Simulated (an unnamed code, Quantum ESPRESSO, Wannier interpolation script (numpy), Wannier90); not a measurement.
# 2H CrTe2 monolayer: anomalous Hall and Nernst conductivities from Wannier functions, part 2 of 3

Wanted: a Wannier model of 2H CrTe2 monolayer with spin–orbit coupling, checked against the run, and its Hall response.

Quantum ESPRESSO and Wannier90; PBE, plane waves, spinors with spin–orbit coupling; Wannier interpolation.

So far. Step 4 (SCF on spinors): The run ends ferromagnetic, in the typed pattern.

## (8) Wannier90

Level of this step: PBE plane-wave DFT on spinors with spin-orbit coupling, PseudoDojo norm-conserving fully relativistic potentials; Wannier functions (Wannier90).

The subspace is chosen for smoothness across the zone with the frozen states kept; with no localisation steps the functions are the projections of the trial orbitals on that subspace.

The input, w.win:

```
num_wann = 28
num_bands = 94
exclude_bands = 1-28
dis_win_max = 19.76
dis_froz_max = 4.35
dis_num_iter = 100
dis_conv_tol = 1e-7
dis_mix_ratio = 0.8
num_iter = 0
conv_tol = 1e-6
conv_window = 4
num_print_cycles = 50
guiding_centres = true
spinors = true
spn_formatted = true
write_u_matrices = true
begin projections
f=0.000000,-0.000000,0.500000:s;d
f=0.333333,0.666667,0.601989:s;p
f=0.333333,0.666667,0.398011:s;p
end projections
begin unit_cell_cart
ang
 3.65891134 -0.00000000 0.00000000
 -1.82945567 3.16871017 0.00000000
 0.00000000 0.00000000 16.59000000
end unit_cell_cart
begin atoms_frac
Cr 0.00000000 -0.00000000 0.50000000
Te 0.33333333 0.66666667 0.60198881
Te 0.33333333 0.66666667 0.39801119
end atoms_frac
mp_grid = 4 4 1
begin kpoints
 0.0000000000 0.0000000000 0.0000000000
 0.0000000000 0.2500000000 0.0000000000
 0.0000000000 0.5000000000 0.0000000000
 ... (the rest of the uniform mesh)
end kpoints
```

Run with:

```bash
> OMP_NUM_THREADS=1 mpirun -n 4 wannier90.x w > wannier90.out
```

Log:

```text
[excerpt: banners, tables of k-points and intermediate centres left out]
                                    SYSTEM
                                    ------
                              Lattice Vectors (Ang)
                    a_1     3.658911  -0.000000   0.000000
                    a_2    -1.829456   3.168710   0.000000
                    a_3     0.000000   0.000000  16.590000
                   Unit Cell Volume:     192.34495  (Ang^3)
                        Reciprocal-Space Vectors (Ang^-1)
                    b_1     1.717228   0.991442  -0.000000
                    b_2     0.000000   1.982884  -0.000000
                    b_3    -0.000000  -0.000000   0.378733
 *----------------------------------------------------------------------------*
 |   Site       Fractional Coordinate          Cartesian Coordinate (Ang)     |
 +----------------------------------------------------------------------------+
 | cr   1   0.00000   0.00000   0.50000   |    0.00000   0.00000   8.29500    |
 | te   1   0.33333   0.66667   0.60199   |   -0.00000   2.11247   9.98699    |
 | te   2   0.33333   0.66667   0.39801   |   -0.00000   2.11247   6.60301    |
 *----------------------------------------------------------------------------*
                                ------------
[... cut ...]
  WF centre and spread   10  ( -0.001778, -0.057552,  8.294998 )     1.21022437
  WF centre and spread   11  ( -0.000151,  0.036642,  8.295000 )     0.82628120
  WF centre and spread   12  ( -0.004476,  0.061466,  8.294998 )     1.21835020
  WF centre and spread   13  ( -0.000232,  2.112610,  9.964768 )     1.49264637
  WF centre and spread   14  ( -0.002060,  2.113669,  9.964721 )     1.49853124
  WF centre and spread   15  ( -0.002622,  2.114018, 10.009513 )     2.56273403
  WF centre and spread   16  ( -0.021734,  2.125107, 10.033611 )     2.49740964
  WF centre and spread   17  ( -0.001942,  2.128659,  9.926857 )     2.33277828
  WF centre and spread   18  ( -0.014924,  2.125262,  9.949125 )     2.28306399
  WF centre and spread   19  ( -0.000770,  2.096754,  9.930480 )     2.32543160
  WF centre and spread   20  ( -0.006110,  2.111308,  9.977669 )     2.22661381
  WF centre and spread   21  ( -0.000232,  2.112610,  6.625230 )     1.49262077
  WF centre and spread   22  ( -0.002059,  2.113669,  6.625283 )     1.49860506
  WF centre and spread   23  ( -0.002618,  2.114014,  6.580480 )     2.56269034
  WF centre and spread   24  ( -0.021730,  2.125108,  6.556409 )     2.49755837
  WF centre and spread   25  ( -0.001941,  2.128639,  6.663114 )     2.33271510
  WF centre and spread   26  ( -0.014916,  2.125310,  6.640955 )     2.28322279
  WF centre and spread   27  ( -0.000775,  2.096781,  6.659487 )     2.32535738
  WF centre and spread   28  ( -0.006102,  2.111246,  6.612428 )     2.22681782
  Sum of centres and spreads ( -0.436541, 34.050304,232.260413 )    48.95878568
         Spreads (Ang^2)       Omega I      =    35.147353161
        ================       Omega D      =     0.082811059
                               Omega OD     =    13.728621478
    Final Spread (Ang^2)       Omega Total  =    48.958785699
 Writing checkpoint file w.chk... done
 *---------------------------------------------------------------------------*
 |                               PLOTTING                                    |
 *---------------------------------------------------------------------------*
 *===========================================================================*
 *===========================================================================*
 All done: wannier90 exiting
```

Wannier90's subspace iteration was stopped at its cap, which is common practice; the check of the interpolation is the first test of the model.

Read from the output:

```
gauge-invariant spread : 35.15 Å²
diagonal spread        : 0.08281 Å²
off-diagonal spread    : 13.73 Å²
total spread           : 48.96 Å²
```

## (9) Check of the interpolation

Before any sum the model is held against the path.

The input, w.win:

```
(the same file with)
geninterp = true
```

Run with:

```bash
> OMP_NUM_THREADS=1 postw90.x w > geninterp.out
```

Log:

```text
[excerpt: banners, tables of k-points and intermediate centres left out]
                                    SYSTEM
                                    ------
                              Lattice Vectors (Ang)
                    a_1     3.658911  -0.000000   0.000000
                    a_2    -1.829456   3.168710   0.000000
                    a_3     0.000000   0.000000  16.590000
                   Unit Cell Volume:     192.34495  (Ang^3)
                        Reciprocal-Space Vectors (Ang^-1)
                    b_1     1.717228   0.991442  -0.000000
                    b_2     0.000000   1.982884  -0.000000
                    b_3    -0.000000  -0.000000   0.378733
 *----------------------------------------------------------------------------*
 |   Site       Fractional Coordinate          Cartesian Coordinate (Ang)     |
 +----------------------------------------------------------------------------+
 | cr   1   0.00000   0.00000   0.50000   |    0.00000   0.00000   8.29500    |
 | te   1   0.33333   0.66667   0.60199   |   -0.00000   2.11247   9.98699    |
 | te   2   0.33333   0.66667   0.39801   |   -0.00000   2.11247   6.60301    |
 *----------------------------------------------------------------------------*
 *-------------------------------- POSTW90 -----------------------------------*
 |  Number of Wannier Functions               :                28             |
 |  Number of electrons per state             :                 1             |
 |  Scissor shift applied to conduction bands :             0.000             |
 |  Number of valence bands                   :       not defined             |
 |  Fermi energy (eV)                         :             0.000             |
 |  Output verbosity (1=low, 5=high)          :                 1             |
[... cut ...]
 *----------------------------------------------------------------------------*
 *----------------------------------------------------------------------------*
 *------------------------Generic Band Interpolation--------------------------*
 |  Compute Properties at given k-points      :                 T             |
 |  Calculate band gradients                  :                 F             |
 |  Write data into a single file             :                 T             |
 *----------------------------------------------------------------------------*
 *---------------------------------- K-MESH ----------------------------------*
 +----------------------------------------------------------------------------+
 |                    Distance to Nearest-Neighbour Shells                    |
 |                    ------------------------------------                    |
 |          Shell             Distance (Ang^-1)          Multiplicity         |
 |          -----             -----------------          ------------         |
 +----------------------------------------------------------------------------+
 | The b-vectors are chosen automatically                                     |
 | The following shells are used:                       1,  2                 |
 +----------------------------------------------------------------------------+
 |                        Shell   # Nearest-Neighbours                        |
 |                        -----   --------------------                        |
 |                          1               2                                 |
 |                          2               6                                 |
 +----------------------------------------------------------------------------+
 | Completeness relation is fully satisfied [Eq. (B1), PRB 56, 12847 (1997)]  |
 +----------------------------------------------------------------------------+
 |                  b_k Vectors (Ang^-1) and Weights (Ang^2)                  |
 |                  ----------------------------------------                  |
 |            No.         b_k(x)      b_k(y)      b_k(z)        w_b           |
 |            ---        --------------------------------     --------        |
 +----------------------------------------------------------------------------+
 |                           b_k Directions (Ang^-1)                          |
 |                           -----------------------                          |
 |            No.           x           y           z                         |
 |            ---        --------------------------------                     |
 +----------------------------------------------------------------------------+
 Reading restart information from file w.chk :
 written on   at 23:20:23 ... done
 *---------------------------------------------------------------------------*
 |                      Generic Band Interpolation routines                  |
 *---------------------------------------------------------------------------*
 |                                All done.                                  |
 *---------------------------------------------------------------------------*
 *===========================================================================*
 *===========================================================================*
 All done: postw90 exiting
```

Wannier model against the run's bands. Electronic bands along the path, in eV, zero at the Fermi level; # counts the bands kept:

| point | #11 | #12 | #13 | #14 | #15 | #16 | #17 | #18 |
| --- | --- | --- | --- | --- | --- | --- | --- | --- |
| Γ | -0.50 | -0.24 | 0.05 | 1.42 | 1.94 | 2.11 | 2.44 | 2.53 |
| halfway | -0.97 | -0.79 | -0.57 | 0.12 | 0.96 | 0.99 | 1.06 | 2.16 |
| M | -1.24 | -0.78 | -0.74 | -0.47 | -0.15 | 0.58 | 2.00 | 2.11 |
| halfway | -1.30 | -1.20 | -0.80 | -0.64 | -0.05 | 0.97 | 1.41 | 2.14 |
| K | -1.41 | -1.02 | -0.95 | -0.72 | 0.14 | 0.76 | 1.31 | 2.09 |
| halfway | -1.28 | -0.79 | -0.65 | 0.01 | 0.49 | 0.98 | 1.04 | 2.06 |
| Γ | -0.50 | -0.24 | 0.05 | 1.42 | 1.94 | 2.11 | 2.44 | 2.53 |

The same for DFT:

| point | #11 | #12 | #13 | #14 | #15 | #16 | #17 | #18 |
| --- | --- | --- | --- | --- | --- | --- | --- | --- |
| Γ | -0.50 | -0.24 | 0.05 | 1.42 | 1.94 | 2.11 | 2.44 | 2.53 |
| M | -1.24 | -0.78 | -0.74 | -0.47 | -0.15 | 0.58 | 2.00 | 2.11 |
| K | -1.40 | -1.03 | -0.96 | -0.71 | 0.17 | 0.90 | 1.25 | 2.10 |
| Γ | -0.50 | -0.24 | 0.05 | 1.42 | 1.94 | 2.11 | 2.44 | 2.53 |

This step gave:

- miss along the path near the Fermi energy, r.m.s.: 0.0293 eV
- miss along the path near the Fermi energy, largest: 0.1746 eV

## (10) Hall conductivity by postw90

postw90 sums the same curvature point by point at zero temperature, here on a coarse mesh as a check of size and sign.

The input, w.win:

```
(the same file with)
berry = true
berry_task = ahc
berry_kmesh = 48 48 1
berry_curv_adpt_kmesh = 3
berry_curv_adpt_kmesh_thresh = 100
fermi_energy_min = 0.3536
fermi_energy_max = 2.3536
fermi_energy_step = 0.1
```

Run with:

```bash
> OMP_NUM_THREADS=1 mpirun -n 4 postw90.x w > ahc.out
```

Log:

```text
[excerpt: banners, tables of k-points and intermediate centres left out]
                                    SYSTEM
                                    ------
                              Lattice Vectors (Ang)
                    a_1     3.658911  -0.000000   0.000000
                    a_2    -1.829456   3.168710   0.000000
                    a_3     0.000000   0.000000  16.590000
                   Unit Cell Volume:     192.34495  (Ang^3)
                        Reciprocal-Space Vectors (Ang^-1)
                    b_1     1.717228   0.991442  -0.000000
                    b_2     0.000000   1.982884  -0.000000
                    b_3    -0.000000  -0.000000   0.378733
 *----------------------------------------------------------------------------*
 |   Site       Fractional Coordinate          Cartesian Coordinate (Ang)     |
 +----------------------------------------------------------------------------+
 | cr   1   0.00000   0.00000   0.50000   |    0.00000   0.00000   8.29500    |
 | te   1   0.33333   0.66667   0.60199   |   -0.00000   2.11247   9.98699    |
 | te   2   0.33333   0.66667   0.39801   |   -0.00000   2.11247   6.60301    |
 *----------------------------------------------------------------------------*
 *-------------------------------- POSTW90 -----------------------------------*
 |  Number of Wannier Functions               :                28             |
 |  Number of electrons per state             :                 1             |
 |  Scissor shift applied to conduction bands :             0.000             |
 |  Number of valence bands                   :       not defined             |
 |  Fermi energy     :      21 steps from    0.354 to    2.354 eV             |
 |  Output verbosity (1=low, 5=high)          :                 1             |
[... cut ...]
 ==========     0.0927    -0.1430   -24.0900
 Fermi energy (ev):    1.3536
  Points triggering refinement:    0( 0.00%)
 AHC (S/cm)       x          y          z
 ==========     0.0143     0.0002   -31.5822
 Fermi energy (ev):    1.4536
  Points triggering refinement:    0( 0.00%)
 AHC (S/cm)       x          y          z
 ==========    -0.0038     0.0420    -4.3400
 Fermi energy (ev):    1.5536
  Points triggering refinement:    0( 0.00%)
 AHC (S/cm)       x          y          z
 ==========     0.0072     0.0598    -7.4612
 Fermi energy (ev):    1.6536
  Points triggering refinement:    0( 0.00%)
 AHC (S/cm)       x          y          z
 ==========     0.0138     0.0687    -5.9096
 Fermi energy (ev):    1.7536
  Points triggering refinement:    0( 0.00%)
 AHC (S/cm)       x          y          z
 ==========     0.0003     0.0637   -11.1071
 Fermi energy (ev):    1.8536
  Points triggering refinement:    0( 0.00%)
 AHC (S/cm)       x          y          z
 ==========    -0.0004     0.0409   -20.3077
 Fermi energy (ev):    1.9536
  Points triggering refinement:    0( 0.00%)
 AHC (S/cm)       x          y          z
 ==========     0.0120    -0.0132   -26.6977
 Fermi energy (ev):    2.0536
  Points triggering refinement:    0( 0.00%)
 AHC (S/cm)       x          y          z
 ==========    -0.0044    -0.0035   -39.0707
 Fermi energy (ev):    2.1536
  Points triggering refinement:    0( 0.00%)
 AHC (S/cm)       x          y          z
 ==========     0.0389    -0.1204   -45.1485
 Fermi energy (ev):    2.2536
  Points triggering refinement:    0( 0.00%)
 AHC (S/cm)       x          y          z
 ==========     0.3498    -0.6644   -43.8597
 Fermi energy (ev):    2.3536
  Points triggering refinement:   32( 1.39%)
 AHC (S/cm)       x          y          z
 ==========     0.2072    -1.6451   501.2649
 *===========================================================================*
 *===========================================================================*
 All done: postw90 exiting
```

T = 0 K, mesh [48, 48, 1]. Anomalous Hall conductivity, xy against shift of the Fermi energy, zero at the Fermi energy typed for the model:

| shift of the Fermi energy (eV) | anomalous Hall conductivity, xy (e²/h) |
| --- | --- |
| -1.000 | -0.072 |
| -0.900 | -0.755 |
| -0.800 | 0.642 |
| -0.700 | 1.23 |
| -0.600 | 1.59 |
| -0.500 | 0.518 |
| -0.400 | 0.157 |
| -0.300 | 0.112 |
| -0.200 | 0.021 |
| -0.100 | -0.103 |
| 0.000 | -0.135 |
| 0.100 | -0.018 |
| 0.200 | -0.032 |
| 0.300 | -0.025 |
| 0.400 | -0.048 |
| 0.500 | -0.087 |
| 0.600 | -0.114 |
| 0.700 | -0.167 |
| 0.800 | -0.193 |
| 0.900 | -0.188 |
| 1.000 | 2.15 |

The scan is centred on the Fermi energy typed for the model. At zero temperature and on this coarse mesh it is a rough check: at zero shift it gives -0.135 against -0.148 from the script's dense sum.

[end of part 2 of 3]

[Logs and program files are shortened in this print: banners, set-up blocks, solver, clock and traceback lines can be left out without a mark of their own.]

[Logs are printed without paths, hosts, clocks, repeated set-up lines and the standing remarks that a program may print on its own settings, such as how far it seeks lower states.]

[Hosts, paths, dates, database ids (printed as entryN), source tags and the programs' standing remarks are cut or masked in the printed files.]

[Where a cell is said to come from a database of computed structures, the database is the Materials Project.]

[Lattice constants of own cells that a recipe calls measured were typed without a cited source.]

[This study's Quantum ESPRESSO runs used version 7.5.]
